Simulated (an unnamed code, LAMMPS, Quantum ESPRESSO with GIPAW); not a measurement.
# P2Si3Na8O15: from melt to NMR spectrum

Which local units give which NMR lines? A small periodic model is made and every site computed. The system is a phosphosilicate glass of 28 atoms, P2Si3Na8O15.

**1. Making the glass**

A disordered network takes many picoseconds of dynamics to form, which is cheap only with a classical potential.

3 SiO2, 1 P2O5 and 4 Na2O are placed at random in a cube, melted at 2200 K and cooled at 50 K/ps under a pair potential with partial charges, then annealed from 600 K and put through a short minimisation. The parameters are a working set for making starting structures, not a validated force field for this composition.

The input, glass.data:

```
glass

28 atoms
4 atom types

0 7.1726 xlo xhi
0 7.1726 ylo yhi
0 7.1726 zlo zhi

Masses

1 30.974 # P
2 28.085 # Si
3 22.990 # Na
4 15.999 # O

Atoms # charge

1 1 3.0000 6.8089 5.7973 0.9466
2 1 3.0000 2.2538 2.3468 1.2044
3 2 2.4000 0.4510 5.6547 4.0615
4 2 2.4000 7.0568 3.7734 3.0518
5 2 2.4000 3.5901 6.7609 4.6996
6 3 0.6000 2.7468 6.2833 3.2314
7 3 0.6000 4.1974 7.1665 6.5494
8 3 0.6000 5.1139 4.3760 2.2117
9 3 0.6000 1.7250 0.7619 4.2269
10 3 0.6000 1.6173 5.8608 0.8238
11 3 0.6000 4.8352 6.2971 1.5195
12 3 0.6000 2.8403 4.8481 5.2059
13 3 0.6000 6.3862 1.7950 2.1913
14 4 -1.2000 1.3362 0.5763 6.0074
15 4 -1.2000 1.2241 4.0010 5.6129
16 4 -1.2000 3.8468 3.3501 0.4013
17 4 -1.2000 0.6212 0.5150 1.9105
18 4 -1.2000 6.7624 2.1023 4.3663
19 4 -1.2000 2.7396 1.6113 6.7765
20 4 -1.2000 0.3321 3.1224 0.4868
21 4 -1.2000 4.1023 2.0077 4.6586
22 4 -1.2000 4.4047 5.0631 0.0410
23 4 -1.2000 6.0225 5.6168 6.1070
24 4 -1.2000 4.8148 2.4073 6.3761
25 4 -1.2000 6.7316 0.4194 0.3294
26 4 -1.2000 3.4073 2.2124 2.5415
27 4 -1.2000 4.8592 1.2017 0.9616
28 4 -1.2000 5.1136 5.9426 3.7918
```

The input, in.glass:

```
units metal
atom_style charge
boundary p p p
read_data glass.data
pair_style hybrid/overlay coul/dsf 0.25 8.0 pedone 5.5
pair_coeff * * coul/dsf
pair_coeff 1 1 pedone 0 1 1 20 # P-P
pair_coeff 1 2 pedone 0 1 1 20 # P-Si
pair_coeff 1 3 pedone 0 1 1 20 # P-Na
pair_coeff 1 4 pedone 0.831326 2.585833 1.80079 1 # P-O
pair_coeff 2 2 pedone 0 1 1 20 # Si-Si
pair_coeff 2 3 pedone 0 1 1 20 # Si-Na
pair_coeff 2 4 pedone 0.340554 2.0067 2.1 1 # Si-O
pair_coeff 3 3 pedone 0 1 1 20 # Na-Na
pair_coeff 3 4 pedone 0.023363 1.763867 3.006315 5 # Na-O
pair_coeff 4 4 pedone 0.042395 1.379316 3.618701 22 # O-O
neigh_modify every 1 delay 0 check yes one 4000
minimize 1e-6 1e-6 300 3000
reset_timestep 0
timestep 0.001
velocity all create 2200 6206 mom yes rot yes
thermo_style custom step temp pe press vol density
thermo 5000
fix 1 all nvt temp 2200 2200 0.1
run 20000
unfix 1
timestep 0.002
thermo 1583
dump 1 all custom 3800 quench.dump id type xs ys zs
dump_modify 1 sort id
fix 2 all nvt temp 2200 300 0.1
run 19000
unfix 2
undump 1
thermo 2500
fix 3 all npt temp 600 300 0.1 iso 1.0 1.0 1.0
run 15000
unfix 3
fix 4 all box/relax iso 0.0
minimize 1e-10 1e-8 2000 20000
write_dump all custom final.dump id type xs ys zs modify sort id
```

Launch:

```
> lmp -in in.glass -log none -nocite
```

Numbers of over 12 decimals in the logs are rounded to 6 here.

The log of the run:

```text
LAMMPS
  orthogonal box = (0 0 0) to (7.1726 7.1726 7.1726)
  28 atoms
   Step          Temp          E_pair         E_mol          TotEng         Press
         0   0             -137.70401      0             -137.70401      242381.33
       111   0             -366.04648      0             -366.04648      7112.0029
111 steps with 28 atoms
Minimization stats:
  Stopping criterion = linesearch alpha is zero
  Energy initial, next-to-last, final =
     -137.704007483802  -366.046479196686  -366.046479196686
   Step          Temp          PotEng         Press          Volume        Density
         0   2200          -366.04648      29336.93       369.00295      2.5655256
      5000   2030.5016     -355.94816      61230.301      369.00295      2.5655256
     10000   2115.7937     -360.02148      29285.46       369.00295      2.5655256
     15000   1673.6594     -358.84264     -11906.31       369.00295      2.5655256
     20000   2169.906      -358.86747      14607.809      369.00295      2.5655256
20000 steps with 28 atoms
   Step          Temp          PotEng         Press          Volume        Density
     20000   2169.906      -358.86747      14607.809      369.00295      2.5655256
     20579   1642.4124     -359.15643     -30501.965      369.00295      2.5655256
     22162   2476.308      -360.0813       40798.292      369.00295      2.5655256
     23745   2052.6854     -357.56299      28770.495      369.00295      2.5655256
     25328   1867.1421     -360.22074      32697.274      369.00295      2.5655256
     26911   1808.0424     -359.82494      66884.107      369.00295      2.5655256
     28494   1492.3571     -361.92843      34901.13       369.00295      2.5655256
     30077   989.92455     -363.00186     -12026.213      369.00295      2.5655256
     31660   1072.6352     -361.91254      30720.664      369.00295      2.5655256
     33243   915.51037     -363.29829      24809.998      369.00295      2.5655256
     34826   714.39366     -364.45435      4544.5495      369.00295      2.5655256
     36409   615.9336      -364.53749     -32640.293      369.00295      2.5655256
     37992   375.5426      -365.09809     -14497.514      369.00295      2.5655256
     39000   467.31047     -365.58495     -565.0187       369.00295      2.5655256
19000 steps with 28 atoms
   Step          Temp          PotEng         Press          Volume        Density
     39000   467.31047     -365.58495     -565.0187       369.00295      2.5655256
     40000   540.43966     -364.08004      4656.2053      373.78657      2.5326927
     42500   639.54403     -364.36238      14081.709      377.39844      2.5084538
     45000   404.68735     -364.22562     -15188.069      385.18648      2.4577356
     47500   484.90025     -365.36086      23517.397      363.29366      2.6058438
     50000   487.0582      -364.93403      309.22699      369.78665      2.5600884
     52500   308.79421     -365.0699      -7476.1705      375.74908      2.5194646
     54000   249.64557     -365.45312      7204.3121      371.56418      2.5478412
15000 steps with 28 atoms
WARNING: Energy due to 1 extra global DOFs will be included in minimizer energies
   Step          Temp          PotEng         Press          Volume        Density
     54000   249.64557     -365.45312      7204.3121      371.56418      2.5478412
     54008   249.64557     -365.45618      6251.9778      371.79335      2.5462707
8 steps with 28 atoms
Minimization stats:
  Stopping criterion = energy tolerance
  Energy initial, next-to-last, final =
     -365.453121898932  -365.456176722446  -365.456176747788
```

**2. DFT relaxation**

Shieldings move by ppm for hundredths of an ångström, so the atoms must first be relaxed by DFT. Cell and atoms are free.

This step: DFT, PBE, plane waves, PAW, scalar-relativistic, relaxation; PAW set soft_1 (unnamed code).

The input, input.yaml:

```yaml
crystal:
  lattice:
    - [7.1906343602, 0.0, 0.0]
    - [0.0, 7.1906343602, 0.0]
    - [0.0, 0.0, 7.1906343602]
  atoms:
    - { symbol: P, position: [0.933798, 0.390386, 0.234157] }
    - { symbol: P, position: [0.288515, 0.900832, 0.362975] }
    - { symbol: Si, position: [0.183762, 0.54065, 0.898251] }
    - { symbol: Si, position: [0.1079, 0.233315, 0.586682] }
    - { symbol: Si, position: [0.701559, 0.187212, 0.7181] }
    - { symbol: Na, position: [0.901214, 0.742943, 0.575495] }
    - { symbol: Na, position: [0.703636, 0.96929, 0.293578] }
    - { symbol: Na, position: [0.501291, 0.523069, 0.634149] }
    - { symbol: Na, position: [0.706659, 0.681932, 0.903528] }
    - { symbol: Na, position: [0.456914, 0.513346, 0.252881] }
    - { symbol: Na, position: [0.336236, 0.92149, 0.872789] }
    - { symbol: Na, position: [0.575637, 0.203106, 0.097033] }
    - { symbol: Na, position: [0.976356, 0.98347, 0.957933] }
    - { symbol: O, position: [0.382314, 0.597378, 0.961776] }
    - { symbol: O, position: [0.193327, 0.372877, 0.745663] }
    - { symbol: O, position: [0.095754, 0.830002, 0.319012] }
    - { symbol: O, position: [0.070593, 0.70632, 0.814634] }
    - { symbol: O, position: [0.931533, 0.137846, 0.674927] }
    - { symbol: O, position: [0.419066, 0.759703, 0.443147] }
    - { symbol: O, position: [0.041388, 0.365554, 0.414123] }
    - { symbol: O, position: [0.646077, 0.009677, 0.820377] }
    - { symbol: O, position: [0.850036, 0.203511, 0.185784] }
    - { symbol: O, position: [0.076678, 0.457246, 0.088123] }
    - { symbol: O, position: [0.598987, 0.229367, 0.525779] }
    - { symbol: O, position: [0.789448, 0.539938, 0.254745] }
    - { symbol: O, position: [0.238336, 0.062003, 0.505698] }
    - { symbol: O, position: [0.371558, 0.987096, 0.190002] }
    - { symbol: O, position: [0.717963, 0.378491, 0.8241] }
  symmetry: { detect: false }
kpoints:
  mp_grid: { grid: [2, 2, 2] }
scf:
  occupations: { method: fermi_dirac, width: 0.05 }
hamiltonian:
  xc: pbe
  pseudopotentials: { kind: paw, paw: { folder: soft_1 } }
output:
  forces: true
  stress: true
relax:
  f_tol: 0.04
  max_steps: 100
  escape_saddle: false
  cell: { stress_tol: 0.4, fix: [] }
```

Launch:

```
> dft run input.yaml --threads 4 --pin off --max-ram 14336MiB --backend cpu --events-out ev --progress --plain --runs-dir out
```

The log of the run:

```text
Engine: dft, aarch64-unknown-linux-gnu
Pseudopotentials: kind: paw
Pseudopotential: P, paw, valence charge 5, recommended cutoff 420 eV (normal), soft_1/P.paw
Pseudopotential: Si, paw, valence charge 4, recommended cutoff 420 eV (normal), soft_1/Si.paw
Pseudopotential: Na, paw, valence charge 9, recommended cutoff 420 eV (normal), soft_1/Na.paw
Pseudopotential: O, paw, valence charge 6, recommended cutoff 420 eV (normal), soft_1/O.paw
Functional definition: PBE
  parameter kappa = 0.804
  parameter beta = 0.066725
  exchange = pbe_x(kappa = kappa, mu = beta*pi^2/3)
  correlation = pbe_c(beta = beta)
Crystal: 28 atoms, lattice volume = 371.793 Å³
Basis set: ecut = 420 eV, 7153 PW (Γ), exchange–correlation on 100×100×100 points (8 copies of the dense FFT grid, shifted against one another)
Bands: 120, of which v1, the nominal top of the filled ones, is band 92 counted from 1 (91 counted from 0)
Symmetry: 1 space group operations
k-points: 8
Non-local potential: P, projectors of the file, l = 0: 2, l = 1: 2, l = 2: 1
Non-local potential: Si, projectors of the file, l = 0: 2, l = 1: 2, l = 2: 1
Non-local potential: Na, projectors of the file, l = 0: 3, l = 1: 2, l = 2: 1
Non-local potential: O, projectors of the file, l = 0: 2, l = 1: 2, l = 2: 1
PAW form: soft (Blöchl's): semilocal exchange-correlation on the pseudo side does not see the compensation charge
PAW one-centre angular grid: P, 110 points (default); XC on 64 Gauss nodes
PAW one-centre angular grid: Si, 110 points (default); XC on 64 Gauss nodes
PAW one-centre angular grid: Na, 110 points (default); XC on 64 Gauss nodes
PAW one-centre angular grid: O, 110 points (default); XC on 64 Gauss nodes
Initial density: superposition of atomic densities (chi_scale 0.1, normalization cell, long waves kept (reshape's long-wave potential 0.78 eV rms))
Initial wavefunctions: pseudopotential atomic-orbital guess
Functional: x = pbe(κ = 0.804, μ = 0.219515), c = pbe(β = 0.066725)
SCF iter   1: F=—  HF=-23862.372352 eV  |F-HF|=—  |Δ(HF+E_count)|=         —  Δρ=1.02e-1  dr2=5.09e1  ethr=3.10e-3  ⟨swp⟩=6.0  Hψ=3936  notcnv=0  defer=133
preconditioner: auto → Resta (q_TF=auto, 2.426 Å⁻¹)  ε∞=3.2  [insulator: Δε(μ)=0.178 eV  Ē_g=13.956 eV  σ=0.050 eV  W_gap=0.63  n_scr=80 (ndim 8)  ℏωp=20.6 eV  f_vac=0.004  D(μ)=2.54/eV (n_scr^D=6)  ε∞_Penn≈3.2]
SCF iter   2: F=—  HF=-23847.779276 eV  |F-HF|=—  |Δ(HF+E_count)|=    1.46e1  Δρ=4.27e-2  dr2=1.41e1  ethr=3.10e-3  ⟨swp⟩=3.8  Hψ=1996  notcnv=0  defer=156
SCF iter   3: F=—  HF=-23843.206772 eV  |F-HF|=—  |Δ(HF+E_count)|=    4.57e0  Δρ=1.17e-2  dr2=1.56e0  ethr=3.10e-3  ⟨swp⟩=4.2  Hψ=1815  notcnv=0  defer=167
SCF iter   4: F=—  HF=-23842.686570 eV  |F-HF|=—  |Δ(HF+E_count)|=   5.20e-1  Δρ=4.18e-3  dr2=1.06e-1  ethr=8.48e-4  ⟨swp⟩=4.9  Hψ=1619  notcnv=0  defer=178
SCF iter   5: F=—  HF=-23842.675597 eV  |F-HF|=—  |Δ(HF+E_count)|=   1.10e-2  Δρ=2.33e-3  dr2=1.62e-2  ethr=5.75e-5  ⟨swp⟩=3.9  Hψ=1453  notcnv=0  defer=178
SCF iter   6: F=—  HF=-23842.673006 eV  |F-HF|=—  |Δ(HF+E_count)|=   2.59e-3  Δρ=4.26e-4  dr2=8.89e-4  ethr=8.78e-6  ⟨swp⟩=2.4  Hψ=1610  notcnv=0  defer=178
SCF iter   7: F=—  HF=-23842.673252 eV  |F-HF|=—  |Δ(HF+E_count)|=   2.46e-4  Δρ=1.53e-4  dr2=9.30e-5  ethr=4.83e-7  ⟨swp⟩=2.6  Hψ=1284  notcnv=0  defer=178
SCF iter   8: F=—  HF=-23842.672277 eV  |F-HF|=—  |Δ(HF+E_count)|=   9.75e-4  Δρ=7.23e-5  dr2=1.38e-5  ethr=5.06e-8  ⟨swp⟩=2.9  Hψ=1633  notcnv=0  defer=178
SCF iter   9: F=—  HF=-23842.672276 eV  |F-HF|=—  |Δ(HF+E_count)|=   1.33e-6  Δρ=1.23e-5  dr2=7.60e-7  ethr=7.48e-9  ⟨swp⟩=2.9  Hψ=1564  notcnv=0  defer=178
SCF iter  10: F=-23842.672276 eV  HF=-23842.672276 eV  |F-HF|=1.14e-9  |Δ(HF+E_count)|=   5.10e-7  Δρ=4.87e-6  dr2=7.45e-8  ethr=5.43e-11  ⟨swp⟩=6.0  Hψ=3619  notcnv=0
SCF 1 converged in 10 iterations: F = -23842.672276 eV  dr2 = 7.45e-8
[...]
SCF converged after 4 iterations
Free energy (F): -23846.798422 eV
Harris-Foulkes:  -23846.798422 eV  (|F-HF|=6.32e-9)
Internal energy: -23846.798422 eV  (E = F + TS)
E sigma→0 (E₀):  -23846.798422 eV
Fermi energy:    5.476707 eV
--- Per-component energies (eV) ---
  E_band       = -2043.163202
  E_kinetic    = 3759.471037
  E_local      = -17941.514329  (includes V_loc(G=0)·N_el)
  E_nonlocal   = 3135.525911
  E_hartree    = 6254.260344
  E_xc         = -1703.776222
  E_vxc        = -2040.371939  (∫ρ·V_xc dr)
  E_paw        = -7442.768623  (= ΣΔE_a)
  E_vpaw       = -1464.805954  (= ΣTr[D̂ρ^β])
  E_aug_tail   = 0.012055  (compensation charges beyond the density's cutoff)
  E_ewald      = -9908.008595
  E_smearing   = -0.000000  (= −TS)
  E_closure    = 0.000000  (closes the sum)
  Σ components = -23846.798422   (vs F -23846.798422, Δ=0.00e0)
--- Forces (eV/Å), atoms counted from 1 ---
  atom   1  P     -0.01610643    -0.00147037    -0.00513245
  atom   2  P      0.00190281    -0.02095697     0.00574129
  atom   3  Si     0.00806989     0.00501709     0.00226104
  atom   4  Si    -0.00273892     0.00375316     0.00467264
  atom   5  Si     0.00993850    -0.00129913    -0.00926976
  atom   6  Na     0.00145586    -0.00151946    -0.00086285
  atom   7  Na    -0.00040983    -0.00164484    -0.00071185
  atom   8  Na    -0.00182001     0.00173209    -0.00110079
  atom   9  Na     0.00105150    -0.00212139     0.00559108
  atom  10  Na     0.00187950     0.00491703     0.00340179
  atom  11  Na     0.00516844    -0.00574528    -0.00396763
  atom  12  Na     0.00708150     0.00242881     0.00145638
  atom  13  Na    -0.00187851    -0.00277670     0.00243624
  atom  14  O     -0.00785784    -0.00548058     0.00113721
[...]
atom  24  O     -0.00030237     0.00021364     0.00271855
  atom  25  O      0.00061492     0.00476339    -0.00323432
  atom  26  O      0.00256226     0.00629139    -0.00079930
  atom  27  O      0.00221080     0.00588667    -0.00650701
  atom  28  O      0.00092861     0.00229796     0.00503510
  max |Σ_I F_I| component: 4.85e-5 eV/Å
--- Stress (GPa, compression-positive) ---
        0.151976       0.033978       0.018789
        0.033978       0.003334       0.008175
        0.018786       0.008176       0.036347
  P = ⅓ Tr σ = 0.0639 GPa (0.639 kbar)
--- Relaxed structure (23 steps of the walk, 22 accepted, 2 SCFs on fresh bases) ---
  F+E_penalty+E_count = -23846.79842237 eV   max|allowed force component| = 2.096e-2 eV/Å   (the final SCF, on the basis selected at the relaxed cell)
  cell:  # Å, volume = 377.0621 Å³
    - [8.030081, 0.224869, -0.015672]
    - [0.224869, 6.384134, 0.157071]
    - [-0.015672, 0.157071, 7.366322]
  atoms:
    - { symbol: P, position: [0.924088, 0.418224, 0.236445] }
    - { symbol: P, position: [0.291072, 0.926996, 0.336904] }
    - { symbol: Si, position: [0.169684, 0.507425, 0.911342] }
    - { symbol: Si, position: [0.065187, 0.214498, 0.586682] }
    - { symbol: Si, position: [0.704059, 0.176921, 0.692160] }
    - { symbol: Na, position: [1.006016, 0.748860, 0.531915] }
    - { symbol: Na, position: [0.658594, 0.952045, 0.337932] }
    - { symbol: Na, position: [0.502693, 0.543060, 0.662406] }
    - { symbol: Na, position: [0.791787, 0.688058, 0.903821] }
    - { symbol: Na, position: [0.361838, 0.412644, 0.310994] }
    - { symbol: Na, position: [0.378554, 0.904659, 0.908014] }
    - { symbol: Na, position: [0.586741, 0.277095, 0.037146] }
    - { symbol: Na, position: [0.991996, 1.020245, 1.009375] }
    - { symbol: O, position: [0.365613, 0.520328, 0.950248] }
    - { symbol: O, position: [0.139119, 0.306854, 0.770856] }
    - { symbol: O, position: [0.134237, 0.849776, 0.253599] }
    - { symbol: O, position: [0.073262, 0.720782, 0.836288] }
    - { symbol: O, position: [0.902954, 0.078110, 0.616895] }
    - { symbol: O, position: [0.404738, 0.749840, 0.428731] }
    - { symbol: O, position: [0.020007, 0.411796, 0.433740] }
    - { symbol: O, position: [0.648922, -0.00828501, 0.837312] }
    - { symbol: O, position: [0.834890, 0.219820, 0.212515] }
    - { symbol: O, position: [0.082158, 0.408881, 0.106007] }
    - { symbol: O, position: [0.581808, 0.226539, 0.519793] }
    - { symbol: O, position: [0.821140, 0.625279, 0.221177] }
    - { symbol: O, position: [0.224404, 0.072943, 0.505799] }
    - { symbol: O, position: [0.389223, 1.065163, 0.203433] }
    - { symbol: O, position: [0.741752, 0.389491, 0.793909] }
```

Run time: 2.6 min. Hardware: 4 threads of Arm Neoverse V1, shared host; peak memory 1.2 GiB; 10 min of CPU time.

Relaxation path (22 of 25):

```
step  energy less that of the first step (eV)  largest force component (eV/Å)  pressure (GPa)  volume (Å³)
   1                                   0.0000                          4.3666            6.76       371.79
   2                                  -1.7577                          2.1052            3.96       372.65
   3                                  -2.8398                          0.9601            0.56       378.19
   4                                  -3.2281                          0.8814            0.11       378.50
   6                                  -3.6800                          0.4793           -0.15       376.32
   7                                  -3.7257                          0.4437            0.04       375.17
   8                                  -3.7768                          0.2033            0.04       373.65
   9                                  -3.8114                          0.0965           -0.04       373.00
  10                                  -3.8410                          0.1386           -0.05       372.85
  11                                  -3.8811                          0.0845            0.01       372.92
  12                                  -3.8970                          0.1381           -0.04       372.56
  14                                  -3.9387                          0.3121            0.05       370.98
  15                                  -3.9473                          0.1629            0.16       370.86
  16                                  -3.9439                          0.1016           -0.08       372.26
  17                                  -3.9531                          0.0481            0.04       371.31
  18                                  -3.9540                          0.0401           -0.05       371.62
  19                                  -3.9547                          0.0300            0.04       371.34
 20*                                  -4.0877                          0.0307            0.53       371.34
  22                                  -4.1080                          0.1008           -0.08       377.13
  23                                  -4.1119                          0.0448            0.05       376.69
  24                                  -4.1117                          0.0214            0.00       377.06
 25*                                  -4.1261                          0.0210            0.06       377.06
```

Relaxation steps marked * repeat the geometry before them on a plane-wave basis chosen anew for their cell, so energy and pressure can jump there. Other such steps can lie between the rows shown. Relaxation step 16 was tried and not accepted.

| cell as run | before | after | change |
| --- | --- | --- | --- |
| a (Å) | 7.191 | 8.033 | +11.7 % |
| b (Å) | 7.191 | 6.390 | -11.1 % |
| c (Å) | 7.191 | 7.368 | +2.5 % |
| α (°) | 90.00 | 87.38 | -2.9 % |
| β (°) | 90.00 | 90.20 | +0.2 % |
| γ (°) | 90.00 | 86.38 | -4.0 % |
| volume (Å³/atom) | 13.28 | 13.47 | +1.4 % |

The atoms that moved most (Å, as changes of fractional coordinates times the final cell):

| atom | dx | dy | dz | length |
| --- | --- | --- | --- | --- |
| Na10 | -0.787 | -0.655 | 0.414 | 1.104 |
| Na6 | 0.844 | 0.054 | -0.322 | 0.904 |
| Na9 | 0.685 | 0.058 | 0.002 | 0.687 |
| O25 | 0.274 | 0.547 | -0.234 | 0.655 |
| O15 | -0.451 | -0.430 | 0.176 | 0.647 |
| Na12 | 0.107 | 0.465 | -0.430 | 0.642 |
| O18 | -0.242 | -0.397 | -0.436 | 0.638 |
| O16 | 0.314 | 0.125 | -0.479 | 0.587 |

The relaxed structure:

```xyz
28
Lattice="8.0301 0.2249 -0.0157 0.2249 6.3841 0.1571 -0.0157 0.1571 7.3663" Properties=species:S:1:pos:R:3 pbc="T T T"
P     7.5108    2.9149    1.7929
P     2.5405    6.0364    2.6228
Si    1.4624    3.4208    6.7903
Si    0.5625    1.4762    4.3544
Si    5.6826    1.3965    5.1154
Na    8.2384    5.0906    4.0201
Na    5.4973    6.2792    2.6285
Na    4.1484    3.6841    4.9569
Na    6.4987    4.7127    6.7535
Na    2.9935    2.7646    2.3500
Na    3.2290    6.0032    6.8249
Na    4.7733    1.9068    0.3080
Na    8.1794    6.8950    7.5801
O     3.0380    3.5533    7.0758
O     1.1741    2.1114    5.7244
O     1.2651    5.4951    1.9995
O     0.7373    4.7494    6.2724
O     7.2587    0.7986    4.5424
O     3.4120    4.9454    3.2696
O     0.2465    2.7016    3.2594
O     5.1959    0.2245    6.1564
O     6.7503    1.6245    1.5869
O     0.7500    2.6455    0.8438
O     4.7148    1.6587    3.8554
O     6.7310    4.2113    1.7146
O     1.8105    0.5956    3.7338
O     3.3618    6.9196    1.6598
O     6.0315    2.7781    5.8977
```

(Continued in part 2 of 3.)

[Banner, clock, file and message-heading lines were taken out of the pw.x and gipaw.x logs.]

[Logs are printed without paths, hosts, clocks, repeated set-up lines and the standing remarks that a program may print on its own settings, such as how far it seeks lower states.]

[Hosts, paths, dates, database ids (printed as entryN), source tags and the programs' standing remarks are cut or masked in the printed files.]

[Where a shifted k mesh is named, it is that of the shielding runs; field gradients and relaxations by the unnamed code can have run on the unshifted mesh.]

[This study's Quantum ESPRESSO runs used a patched development version (8.0dev).]
